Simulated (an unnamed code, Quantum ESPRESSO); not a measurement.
# Quantum ESPRESSO and the unnamed code on the carriers of Rb3TeBr (invented, antiperovskite type)

How far can the band-edge numbers of Rb3TeBr (invented, antiperovskite type) be trusted? Compute them twice, with different programs.

Main program and level: Quantum ESPRESSO 7.5 and the unnamed code; DFT PBE, scalar-relativistic, plane waves, GBRV ultrasoft pseudopotentials, in the first sound run; inputs show where later runs differ.

## 1. The starting structure

Symmetry: Pm-3m, No. 221, cubic system. Conventional cell: a = 6.912 Å, b = 6.912 Å, c = 6.912 Å, α = 90.00°, β = 90.00°, γ = 90.00°. Nearest to Br lie 12 Rb at 4.89 Å. Nearest to Te lie 6 Rb at 3.46 Å. Nearest to Rb lie 2 Te at 3.46 Å. Farther neighbours and most contacts between anions are not listed.

## 2. Ground state, Quantum ESPRESSO

The self-consistent density of the unstrained cell, on which its band runs build.

scf.in reads:

```
 &control
    calculation='scf',
    prefix='x',
    outdir='./tmp',
    pseudo_dir='./pseudo',
    tprnfor=.true.,
    tstress=.true.,
 /
 &system
    ibrav=0,
    nat=5,
    ntyp=3,
    ecutwfc=40.0,
    ecutrho=240.0,
    occupations='fixed',
    nbnd=22,
 /
 &electrons
    conv_thr=1.0d-12,
    mixing_beta=0.7,
    electron_maxstep=100,
 /
ATOMIC_SPECIES
 Br     79.9040  Br.upf
 Te    127.6000  Te.upf
 Rb     85.4678  Rb.upf
CELL_PARAMETERS angstrom
     6.912070083    0.000000000    0.000000000
     0.000000000    6.912070083    0.000000000
     0.000000000    0.000000000    6.912070083
ATOMIC_POSITIONS crystal
 Br     0.000000000   0.000000000   0.000000000
 Te     0.500000000   0.500000000   0.500000000
 Rb     0.500000000   0.500000000   0.000000000
 Rb     0.500000000   0.000000000   0.500000000
 Rb     0.000000000   0.500000000   0.500000000
K_POINTS automatic
 4 4 4 0 0 0
```

Command:

```bash
OMP_NUM_THREADS=1 mpirun -n 4 pw.x -nk 4 -in scf.in > scf.out
```

What it wrote:

```text
Program PWSCF v.7.5

     This program is part of the open-source Quantum ESPRESSO suite
     for quantum simulation of materials; please cite
         "P. Giannozzi et al., J. Phys.:Condens. Matter 21 395502 (2009);
         "P. Giannozzi et al., J. Phys.:Condens. Matter 29 465901 (2017);
         "P. Giannozzi et al., J. Chem. Phys. 152 154105 (2020);
     in publications or presentations arising from this work. More details at

     Message from routine setup:
     using ibrav=0 with symmetry is DISCOURAGED, use correct ibrav instead

     G-vector sticks info
     --------------------
     sticks:   dense  smooth     PW     G-vecs:    dense   smooth      PW
     Sum        3265    2177    613               140089    76237   11513

     Using Slab Decomposition

     bravais-lattice index     =            0
     lattice parameter (alat)  =      13.0619  a.u.
     unit-cell volume          =    2228.5429 (a.u.)^3
     number of atoms/cell      =            5
     number of atomic types    =            3
     number of electrons       =        40.00
     number of Kohn-Sham states=           22
     kinetic-energy cutoff     =      40.0000  Ry
     charge density cutoff     =     240.0000  Ry
     scf convergence threshold =      1.0E-12
     mixing beta               =       0.7000
     number of iterations used =            8  plain     mixing
     Exchange-correlation= SLA  PW   PBE  PBE
                           (   1   4   3   4   0   0   0)

     celldm(1)=  13.061919  celldm(2)=   0.000000  celldm(3)=   0.000000
     celldm(4)=   0.000000  celldm(5)=   0.000000  celldm(6)=   0.000000

     crystal axes: (cart. coord. in units of alat)
               a(1) = (   1.000000   0.000000   0.000000 )
               a(2) = (   0.000000   1.000000   0.000000 )
               a(3) = (   0.000000   0.000000   1.000000 )

     reciprocal axes: (cart. coord. in units 2 pi/alat)
               b(1) = (  1.000000  0.000000  0.000000 )
               b(2) = (  0.000000  1.000000  0.000000 )
               b(3) = (  0.000000  0.000000  1.000000 )

     PseudoPot. # 1 for Br read from file:
     ./pseudo/Br.upf
     Pseudo is Ultrasoft + core correction, Zval =  7.0
     Using radial grid of  879 points,  6 beta functions with:
                l(1) =   0
                l(2) =   0
                l(3) =   1
                l(4) =   1
                l(5) =   2
                l(6) =   2
     Q(r) pseudized with  8 coefficients,  rinner =    1.100   1.100   1.100
                                                       1.100   1.100

     PseudoPot. # 2 for Te read from file:
     ./pseudo/Te.upf
     Pseudo is Ultrasoft + core correction, Zval =  6.0
     Using radial grid of  891 points,  5 beta functions with:
                l(1) =   0
                l(2) =   0
                l(3) =   1
                l(4) =   1
                l(5) =   2
     Q(r) pseudized with  6 coefficients,  rinner =    1.800   1.800   1.800
                                                       1.800   1.800

     PseudoPot. # 3 for Rb read from file:
     ./pseudo/Rb.upf
     Pseudo is Ultrasoft + core correction, Zval =  9.0
     Using radial grid of  881 points,  6 beta functions with:
                l(1) =   0
                l(2) =   0
                l(3) =   1
                l(4) =   1
                l(5) =   2
                l(6) =   2
     Q(r) pseudized with  8 coefficients,  rinner =    1.900   1.900   1.900
                                                       1.900   1.900

     atomic species   valence    mass     pseudopotential
     Br                7.00    79.90400     Br( 1.00)
     Te                6.00   127.60000     Te( 1.00)
     Rb                9.00    85.46780     Rb( 1.00)

     48 Sym. Ops., with inversion, found

   Cartesian axes

     site n.     atom                  positions (alat units)
         1        Br     tau(   1) = (   0.0000000   0.0000000   0.0000000  )
         2        Te     tau(   2) = (   0.5000000   0.5000000   0.5000000  )
         3        Rb     tau(   3) = (   0.5000000   0.5000000   0.0000000  )
         4        Rb     tau(   4) = (   0.5000000   0.0000000   0.5000000  )
         5        Rb     tau(   5) = (   0.0000000   0.5000000   0.5000000  )

     number of k points=    10
                       cart. coord. in units 2pi/alat
        k(    1) = (   0.0000000   0.0000000   0.0000000), wk =   0.0312500
        k(    2) = (   0.0000000   0.0000000   0.2500000), wk =   0.1875000
        k(    3) = (   0.0000000   0.0000000  -0.5000000), wk =   0.0937500
        k(    4) = (   0.0000000   0.2500000   0.2500000), wk =   0.3750000
        k(    5) = (   0.0000000   0.2500000  -0.5000000), wk =   0.3750000
        k(    6) = (   0.0000000  -0.5000000  -0.5000000), wk =   0.0937500
        k(    7) = (   0.2500000   0.2500000   0.2500000), wk =   0.2500000
        k(    8) = (   0.2500000   0.2500000  -0.5000000), wk =   0.3750000
        k(    9) = (   0.2500000  -0.5000000  -0.5000000), wk =   0.1875000
        k(   10) = (  -0.5000000  -0.5000000  -0.5000000), wk =   0.0312500

     Dense  grid:   140089 G-vectors     FFT dimensions: (  72,  72,  72)

     Smooth grid:    76237 G-vectors     FFT dimensions: (  54,  54,  54)

     Initial potential from superposition of free atoms

     starting charge      38.4832, renormalised to      40.0000

     negative rho (up, down):  2.290E-01 0.000E+00
     Starting wfcs are   38 randomized atomic wfcs

     per-process dynamical memory:   108.9 Mb

     Self-consistent Calculation

     iteration #  1     ecut=    40.00 Ry     beta= 0.70
     Davidson diagonalization with overlap
     ethr =  1.00E-02,  avg # of iterations =  2.0

     negative rho (up, down):  2.173E-01 0.000E+00

     total energy              =    -233.05134570 Ry
     estimated scf accuracy    <       0.46452740 Ry

     iteration #  2     ecut=    40.00 Ry     beta= 0.70
     Davidson diagonalization with overlap
     ethr =  1.16E-03,  avg # of iterations =  3.0

     negative rho (up, down):  2.203E-01 0.000E+00

     total energy              =    -233.17745566 Ry
     estimated scf accuracy    <       0.14528366 Ry

     iteration #  3     ecut=    40.00 Ry     beta= 0.70
     Davidson diagonalization with overlap
     ethr =  3.63E-04,  avg # of iterations =  2.7

     negative rho (up, down):  2.218E-01 0.000E+00

     total energy              =    -233.20825127 Ry
     estimated scf accuracy    <       0.00297872 Ry

     iteration #  4     ecut=    40.00 Ry     beta= 0.70
     Davidson diagonalization with overlap
     ethr =  7.45E-06,  avg # of iterations =  5.3

     negative rho (up, down):  2.218E-01 0.000E+00

     total energy              =    -233.20888224 Ry
     estimated scf accuracy    <       0.00049015 Ry

     iteration #  5     ecut=    40.00 Ry     beta= 0.70
     Davidson diagonalization with overlap
     ethr =  1.23E-06,  avg # of iterations =  4.7

     negative rho (up, down):  2.216E-01 0.000E+00

     total energy              =    -233.20902470 Ry
     estimated scf accuracy    <       0.00008896 Ry

     iteration #  6     ecut=    40.00 Ry     beta= 0.70
     Davidson diagonalization with overlap
     ethr =  2.22E-07,  avg # of iterations =  2.9

     negative rho (up, down):  2.213E-01 0.000E+00

     total energy              =    -233.20904620 Ry
     estimated scf accuracy    <       0.00000534 Ry

     iteration #  7     ecut=    40.00 Ry     beta= 0.70
     Davidson diagonalization with overlap
     ethr =  1.34E-08,  avg # of iterations =  4.6

     negative rho (up, down):  2.212E-01 0.000E+00

     total energy              =    -233.20904963 Ry
     estimated scf accuracy    <       0.00000233 Ry

     iteration #  8     ecut=    40.00 Ry     beta= 0.70
     Davidson diagonalization with overlap
     ethr =  5.83E-09,  avg # of iterations =  2.0

     negative rho (up, down):  2.211E-01 0.000E+00

     total energy              =    -233.20904949 Ry
     estimated scf accuracy    <       0.00000051 Ry

     iteration #  9     ecut=    40.00 Ry     beta= 0.70
     Davidson diagonalization with overlap
     ethr =  1.27E-09,  avg # of iterations =  2.9

     negative rho (up, down):  2.211E-01 0.000E+00

     total energy              =    -233.20904970 Ry
     estimated scf accuracy    <       0.00000007 Ry

     iteration # 10     ecut=    40.00 Ry     beta= 0.70
     Davidson diagonalization with overlap
     ethr =  1.76E-10,  avg # of iterations =  2.6

     negative rho (up, down):  2.211E-01 0.000E+00

     total energy              =    -233.20904969 Ry
     estimated scf accuracy    <       0.00000003 Ry

     iteration # 11     ecut=    40.00 Ry     beta= 0.70
     Davidson diagonalization with overlap
     ethr =  6.86E-11,  avg # of iterations =  2.8

     negative rho (up, down):  2.211E-01 0.000E+00

     total energy              =    -233.20904970 Ry
     estimated scf accuracy    <          3.3E-09 Ry

     iteration # 12     ecut=    40.00 Ry     beta= 0.70
     Davidson diagonalization with overlap
     ethr =  8.15E-12,  avg # of iterations =  2.2

     negative rho (up, down):  2.211E-01 0.000E+00

     total energy              =    -233.20904970 Ry
     estimated scf accuracy    <          6.1E-10 Ry

     iteration # 13     ecut=    40.00 Ry     beta= 0.70
     Davidson diagonalization with overlap
     ethr =  1.54E-12,  avg # of iterations =  3.1

     negative rho (up, down):  2.211E-01 0.000E+00

     total energy              =    -233.20904970 Ry
     estimated scf accuracy    <          7.4E-11 Ry

     iteration # 14     ecut=    40.00 Ry     beta= 0.70
     Davidson diagonalization with overlap
     ethr =  1.84E-13,  avg # of iterations =  4.2

     negative rho (up, down):  2.211E-01 0.000E+00

     total energy              =    -233.20904970 Ry
     estimated scf accuracy    <          1.2E-11 Ry

     iteration # 15     ecut=    40.00 Ry     beta= 0.70
     Davidson diagonalization with overlap
     ethr =  1.00E-13,  avg # of iterations =  1.0

     negative rho (up, down):  2.211E-01 0.000E+00

     total energy              =    -233.20904970 Ry
     estimated scf accuracy    <          1.2E-11 Ry

     iteration # 16     ecut=    40.00 Ry     beta= 0.70
     Davidson diagonalization with overlap
     ethr =  1.00E-13,  avg # of iterations =  1.7

     negative rho (up, down):  2.211E-01 0.000E+00

     End of self-consistent calculation

          k = 0.0000 0.0000 0.0000 (  9459 PWs)   bands (ev):

   -26.1061 -26.0992 -26.0992 -12.0932 -10.2813 -10.2813 -10.2813 -10.2505
   -10.2505 -10.2505 -10.1115 -10.1115 -10.1115  -7.9018  -0.3458  -0.3458
    -0.3458   0.8516   0.8516   0.8516   2.4253   4.3291

          k = 0.0000 0.0000 0.2500 (  9506 PWs)   bands (ev):

   -26.1052 -26.1001 -26.0992 -12.0933 -10.2766 -10.2754 -10.2754 -10.2527
   -10.2527 -10.2510 -10.1585 -10.1151 -10.1151  -7.8060  -0.3902  -0.3454
    -0.3454   0.4531   0.8157   0.8157   2.8230   4.3380

          k = 0.0000 0.0000-0.5000 (  9530 PWs)   bands (ev):

   -26.1038 -26.1015 -26.0992 -12.0934 -10.2667 -10.2667 -10.2656 -10.2575
   -10.2575 -10.2515 -10.2092 -10.1189 -10.1189  -7.7108  -0.4306  -0.3450
    -0.3450   0.1270   0.7809   0.7809   3.6173   3.6955

          k = 0.0000 0.2500 0.2500 (  9517 PWs)   bands (ev):

   -26.1044 -26.1004 -26.0997 -12.0933 -10.2893 -10.2700 -10.2649 -10.2628
   -10.2540 -10.2395 -10.2198 -10.1192 -10.0903  -7.7154  -0.3914  -0.3912
    -0.3458   0.4271   0.4679   0.7843   3.1482   4.5731

          k = 0.0000 0.2500-0.5000 (  9540 PWs)   bands (ev):

   -26.1031 -26.1015 -26.0999 -12.0933 -10.2917 -10.2833 -10.2622 -10.2589
   -10.2575 -10.2535 -10.2325 -10.1234 -10.0820  -7.6248  -0.4332  -0.4005
    -0.3461   0.1468   0.4382   0.7539   3.8739   3.8878

          k = 0.0000-0.5000-0.5000 (  9540 PWs)   bands (ev):

   -26.1015 -26.1015 -26.1015 -12.0932 -10.3358 -10.2930 -10.2591 -10.2591
   -10.2574 -10.2574 -10.2226 -10.1282 -10.0636  -7.5381  -0.4493  -0.4493
    -0.3473   0.1595   0.1595   0.7277   4.3405   4.6783

          k = 0.2500 0.2500 0.2500 (  9513 PWs)   bands (ev):

   -26.1038 -26.1003 -26.1003 -12.0932 -10.3166 -10.2758 -10.2758 -10.2645
   -10.2445 -10.2445 -10.2366 -10.0920 -10.0920  -7.6291  -0.3996  -0.3778
    -0.3778   0.4180   0.4273   0.4273   3.4443   4.7482

          k = 0.2500 0.2500-0.5000 (  9514 PWs)   bands (ev):

   -26.1026 -26.1015 -26.1003 -12.0931 -10.3519 -10.2848 -10.2817 -10.2748
   -10.2424 -10.2348 -10.2311 -10.0939 -10.0783  -7.5422  -0.4217  -0.4020
    -0.3635   0.1275   0.3869   0.4134   4.0539   4.1804

          k = 0.2500-0.5000-0.5000 (  9532 PWs)   bands (ev):

   -26.1015 -26.1015 -26.1015 -12.0928 -10.3994 -10.2935 -10.2835 -10.2835
   -10.2330 -10.2330 -10.2226 -10.0892 -10.0635  -7.4588  -0.4181  -0.4181
    -0.3643   0.1071   0.1071   0.3621   4.3691   4.6958

          k =-0.5000-0.5000-0.5000 (  9568 PWs)   bands (ev):

   -26.1015 -26.1015 -26.1015 -12.0924 -10.4490 -10.2940 -10.2940 -10.2940
   -10.2226 -10.2226 -10.2226 -10.0635 -10.0635  -7.3782  -0.3811  -0.3811
    -0.3811   0.0495   0.0495   0.0495   4.7507   4.9432

     highest occupied, lowest unoccupied level (ev):     0.8516    2.4253

!    total energy              =    -233.20904970 Ry
     estimated scf accuracy    <          7.7E-13 Ry

     The total energy is the sum of the following terms:
     one-electron contribution =     -88.28661912 Ry
     hartree contribution      =      52.30642219 Ry
     xc contribution           =     -79.91249085 Ry
     ewald contribution        =    -117.31636192 Ry

     convergence has been achieved in  16 iterations

     negative rho (up, down):  2.211E-01 0.000E+00

     Forces acting on atoms (cartesian axes, Ry/au):

     atom    1 type  1   force =     0.00000000    0.00000000    0.00000000
     atom    2 type  2   force =     0.00000000    0.00000000    0.00000000
     atom    3 type  3   force =     0.00000000    0.00000000    0.00000000
     atom    4 type  3   force =     0.00000000    0.00000000    0.00000000
     atom    5 type  3   force =     0.00000000    0.00000000    0.00000000

     Total force =     0.000000     Total SCF correction =     0.000000

     Computing stress (Cartesian axis) and pressure

     negative rho (up, down):  2.211E-01 0.000E+00
          total   stress  (Ry/bohr**3)                   (kbar)     P=        0.01
   0.00000008   0.00000000   0.00000000            0.01        0.00        0.00
   0.00000000   0.00000008   0.00000000            0.00        0.01        0.00
   0.00000000   0.00000000   0.00000008            0.00        0.00        0.01

     Writing all to output data dir ./tmp/x.save/ :
     XML data file, charge density, pseudopotentials, collected wavefunctions

   JOB DONE.
```

Run time: 31 s. Hardware: 4 MPI ranks of Intel Xeon Platinum 8488C (Sapphire Rapids), shared host; peak memory 0.25 GiB; 2.1 min of CPU time.

This step gave:

```yaml
free_energy: -3172.9708 eV
energy_per_atom: -634.5942 eV
volume_per_atom: 66.05 Å³
pressure: 0.001 GPa
gap_on_the_ground_state_mesh: 1.574 eV
```

At this level the gap is 1.57 eV on the k-mesh of the self-consistent run, which can miss the band edges.

(Part 1 of 5 ends here.)

[Launcher and loader lines and one remark on files are left out of these logs.]

[Logs are printed without paths, hosts, clocks, repeated set-up lines and the standing remarks that a program may print on its own settings, such as how far it seeks lower states.]

[Hosts, paths, dates, database ids (printed as entryN), source tags and the programs' standing remarks are cut or masked in the printed files.]
